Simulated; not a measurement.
Records of electronic-structure calculations.

### TiWCN (TiC-WN rocksalt ordered along 001): lattice stability ahead of a resistivity run

Symmetry: P4/mmm, No. 123, tetragonal system. Conventional cell: a = 3.059 Å, b = 3.059 Å, c = 4.305 Å, α = 90.00°, β = 90.00°, γ = 90.00°. Nearest to Ti lie 2 N at 2.15 Å and 4 C at 2.16 Å. Nearest to C lie 2 W at 2.15 Å and 4 Ti at 2.16 Å. W has 2 C at 2.15 Å and 4 N at 2.16 Å nearest. Nearest to N lie 2 Ti at 2.15 Å and 4 W at 2.16 Å. Farther neighbours and most contacts between anions are not listed.

```
method                                              : DFT PBE, scalar-relativistic, plane waves, PAW
program                                             : unnamed code
settings of one run                                 : cutoff 420 eV, 8×8×6 k-mesh, Methfessel-Paxton occupations, smearing width 0.2 eV, 2×2×2 q-mesh
cost                                                : 5 runs, 2.4 min in all on 4 threads of Arm Neoverse V2, shared host (the runs of this entry)
notes                                               : The structure was built from a prototype and need not be the compound’s stable phase. This run has no spin polarisation although its electron count is odd. The program’s warnings: vibrations at or below zero. No spin–orbit coupling, which matters for W. The structure is a hand-built model. The structure was built by hand as an ordered model, and its stability against other phases was not tested.
phonon run of the rows without a label of their own : PBE, q 2×2×2, k 8×8×6
softest mode on the q mesh                          : -323 cm⁻¹ at q = (0.5, 0.5, 0.5)
highest frequency, solved or plainly interpolated   : 693 cm⁻¹
```

The lattice is dynamically unstable at this level: a mode at q = (0.5, 0.5, 0.5) is imaginary, 323i cm⁻¹, so no harmonic coupling constant or resistivity is defined for this structure. These meshes are coarse, and single modes of a metal can move by tens of cm⁻¹ with the k mesh. Spin–orbit coupling, left out here, matters for W.

[Logs are printed without paths, hosts, clocks, repeated set-up lines and the standing remarks that a program may print on its own settings, such as how far it seeks lower states.]

[Hosts, paths, dates, database ids (printed as entryN), source tags and the programs' standing remarks are cut or masked in the printed files.]
